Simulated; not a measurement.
## 1T-CaCl2 bilayer (AA) in a perpendicular field

The cell holds 6 atoms: 4 Cl and 2 Ca. Its edges and angles: a = 3.982 Å, b = 3.982 Å, c = 26.357 Å, α = 90.0°, β = 90.0°, γ = 120.0°. Regions: layer 1: 1T-CaCl2, 3 atoms (2 Cl and 1 Ca); layer 2: 1T-CaCl2, 3 atoms (2 Cl and 1 Ca). Vacuum lies along c.

```
method                                     : plane-wave DFT, LDA, built-in PAW (and 2 further levels or steps)
program                                    : unnamed code
settings of one run                        : cutoff 420 eV, 12×12×1 k-mesh, smearing width 0.02585 eV, 2 layers, stack 1T-CaCl2 bilayer (AA)
cost                                       : 8 runs, 15 min in all on 2 threads of Arm Neoverse N1, shared host (the runs of this entry)
notes                                      : The program’s warnings: xc potential rough in thin density. Semilocal functionals give gaps that are too small, and excitons are not included.
gap without field                          : 5.23 eV
ionisation energy, upper face              : 8.14 eV
electron affinity, upper face              : 2.91 eV
equivalent conductor thickness, atoms held : 7.24 Å
```

The induced dipole equals that of a perfect conductor 7.24 Å thick, while the outer atoms lie 8.36 Å apart; an out-of-plane ε follows only once a thickness t is chosen, by 1 − 1/ε = 7.24 Å / t. The gap goes from 5.23 eV to 4.49 eV at 0.5 V/Å. In a field the lowest empty level of a wide-gap layer can be a state in the vacuum, whose place depends on the cell.

[Logs are printed without paths, hosts, clocks, repeated set-up lines and the standing remarks that a program may print on its own settings, such as how far it seeks lower states.]

[Hosts, paths, dates, database ids (printed as entryN), source tags and the programs' standing remarks are cut or masked in the printed files.]

[Maps of the electrostatic potential energy from the program leave out the sawtooth potential of an applied field or a dipole correction, so their vacuum need not be flat; planar profiles and work functions include it.]
